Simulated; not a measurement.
# Predicting a coupling of Pd/1 ML Co on Pd(111), hcp site, 2 substrate layers, relaxed from a short series in in-plane strain

One exchange coupling of Pd/1 ML Co on Pd(111), hcp site, 2 substrate layers, relaxed was computed for several values of in-plane strain. Fit a simple law to all rows but one, and predict the row left out.

Main program and level: unnamed code; LDA; plane-wave spin-polarised DFT, collinear, PAW, exchange couplings from one run's states; PAW set soft_1.

## (1) Starting point

The cell holds 4 atoms: 3 Pd and 1 Co. Its edges and angles: a = 2.753 Å, b = 2.753 Å, c = 20.429 Å, α = 90.0°, β = 90.0°, γ = 120.0°. Relaxed from a cell built as: pseudomorphic film on a typed substrate lattice, hard-sphere layer spacings, unrelaxed, 14 A of vacuum. Vacuum lies along c.

## (2) The reference run

The input, input.yaml:

```yaml
crystal:
  lattice:
    - [2.75276691, -2.9e-07, 0.0]
    - [-1.37638321, 2.38396622, 0.0]
    - [0.0, 0.0, 20.429481]
  atoms:
    - { symbol: Pd, position: [0.0, 0.0, 0.34889724] }
    - { symbol: Pd, position: [0.66666667, 0.33333333, 0.4575925] }
    - { symbol: Co, position: [0.0, 0.0, 0.55278154], spin: 2.0 }
    - { symbol: Pd, position: [0.66666667, 0.33333333, 0.64839871] }
magnetization:
  spin_polarized: true
kpoints:
  mp_grid: { grid: [16, 16, 1] }
  band_path:
    path:
      - [0.0, 0.0, 0.0]
      - [0.4999999997, -1.1e-09, 0.0]
      - [0.3333333331, 0.3333333324, 0.0]
      - [0.0, 0.0, 0.0]
    npoints: 11
hamiltonian:
  xc: lda
  pseudopotentials: { kind: paw, paw: { folder: soft_1 }, xc_functional: pbe }
scf:
  occupations: { method: fermi_dirac, width: 0.1 }
  lower_state_search: "off"
output:
  write_bands: true
  eigenstates:
    nscf_kmesh: { grid: [22, 22, 1] }
    top_band: c72
    exchange_couplings: { magnetic: [{ species: Co }] }
checkpoint:
  read: ground.run
```

Run with:

```
> dft run input.yaml --threads 4 --pin off --max-ram 8192MiB --backend cpu --events-out ev --progress --plain --runs-dir out
```

Numbers of over 12 decimals in the logs are rounded to 6 here.

Log:

```text
Engine: dft, aarch64-unknown-linux-gnu
Pseudopotentials: kind: paw
Pseudopotential: Pd, paw, valence charge 18, recommended cutoff 420 eV (normal), soft_1/Pd.paw
Pseudopotential: Co, paw, valence charge 17, recommended cutoff 420 eV (normal), soft_1/Co.paw
Functional definition: SPW92
  exchange = slater_x
  correlation = pw_c
Crystal: 4 atoms, lattice volume = 134.069 Å³
[...]
k-point 0 ↑: bands = [... 32 lower, 2.8750, 3.5546, 3.5546, 3.8956, 3.8956, 4.3376, 4.3376, 4.9450, ... 4 higher]
  k-point 1 ↑: bands = [... 32 lower, 2.7713, 3.5397, 3.6419, 3.7330, 3.9010, 4.0708, 4.3379, 5.3227, ... 4 higher]
  k-point 2 ↑: bands = [... 32 lower, 2.7503, 3.3203, 3.5028, 3.6080, 3.9151, 4.1742, 4.3384, 5.9956, ... 4 higher]
  k-point 29 ↓: bands = [... 32 lower, 4.6547, 4.8953, 5.0696, 5.2260, 8.9770, 10.1555, 10.6876, 10.8657, ... 4 higher]
[key lines of the parts left out:]
SCF converged after 3 iterations
Magnetization: 2.8678 μB (36.9339 up, 34.0661 down)
Free energy (F): -25595.032336 eV
Fermi energy:    4.756115 eV
```

Wall time 4.9 min (4 threads of Arm Neoverse V2, shared host); peak memory 2.5 GiB; 19 min of CPU time.

The state is ferromagnetic, the couplings are taken by the formula for constrained moments, and E = −Σ J_ij e_i·e_j over ordered pairs of unit vectors. The series follows the Co–Co pairs at 2.75 Å that are the strongest in this run. The other runs scale the plane of the sheet and the atoms with it by 1 + ε, without relaxing, and converge the same order anew.

## (3) The series

| strain ε (%) | J (meV) | mean-field temperature (K) | largest moment (μB) | cheapest rotation on the mesh | gap |
| --- | --- | --- | --- | --- | --- |
| -4 | 24.93 | 1237 | 1.97 | not negative | none |
| -2 | ? | ? | ? | ? | ? |
| 0 | 22.67 | 1126 | 2.04 | not negative | none |
| +2 | 21.47 | 1061 | 2.07 | not negative | none |

The cheapest rotation is the lowest energy of a small turn of the moments; a negative one marks a state that is not the lowest by its couplings. Wanted: J at strain ε = -2 %.

## (4) The fit

J is a net of several terms, and no law is assured; as a first guess try a power of the distance, |J| ∝ d^(−n), a straight line of ln|J| against ln(1 + ε): ln|J| = a + b ln(1 + ε), with n = −b.

| x = ln(1 + ε) | y = ln\|J\| | x − x̄ | y − ȳ | fit |
| --- | --- | --- | --- | --- |
| -0.04082 | 3.216 | -0.0338 | 0.0815 | 3.217 |
| 0 | 3.121 | 0.00701 | -0.0135 | 3.117 |
| 0.01980 | 3.067 | 0.0268 | -0.0679 | 3.069 |

With x̄ = -0.007006 and ȳ = 3.135, least squares gives b = Σ(x − x̄)(y − ȳ)/Σ(x − x̄)² = -2.444 and a = ȳ − b x̄ = 3.117. At x = -0.02020 the line gives y = 3.167, so J = 23.7 meV.

## (5) Summary of results

```yaml
j_predicted_by_the_fit: 23.7 meV
j_of_the_withheld_run: 23.8 meV
mean_field_temperature_of_the_withheld_run: 1186 K
largest_moment_of_the_withheld_run: 2.00 μB
its_cheapest_rotation_and_gap: not negative, none
```

What this shows: The fit predicts 23.7 meV, and the withheld run gave 23.8 meV: a miss of under 1 %. The line holds the rows used within 1 % of J. The mean exponent is n = 2.4; between neighbouring rows it runs from 2.3 to 2.7. In 4 of the 4 runs the program gave no Tyablikov temperature (low dimensional).

**Limits.** Computed site moments are counted inside spheres whose size follows the cell. Atoms were strained with the cell and not relaxed. Temperatures are mean-field values for classical spins, which lie above the model's own transition. Against total energies, these couplings put the other orders at 191 meV («antiferro q=(0,1/2,0) +−», self-consistent 206) a magnetic atom above «ferro +» (free energies at a smearing of 0.1 eV; pairs out to 9.5 Å, the last 1 Å of which moves the sums by up to 1.0e-4 meV; q in fractions of the reciprocal vectors of the smallest cell). The self-consistent state leaves out spin–orbit coupling, though moments sit on 4d or 5d atoms. The program's own search for lower states was off in the run that this rests on.

[Logs and program files are shortened in this print: banners, set-up blocks, solver, clock and traceback lines can be left out without a mark of their own.]

[Logs are printed without paths, hosts, clocks, repeated set-up lines and the standing remarks that a program may print on its own settings, such as how far it seeks lower states.]

[Hosts, paths, dates, database ids (printed as entryN), source tags and the programs' standing remarks are cut or masked in the printed files.]

[Where a cell is said to come from a database of computed structures, the database is the Materials Project.]
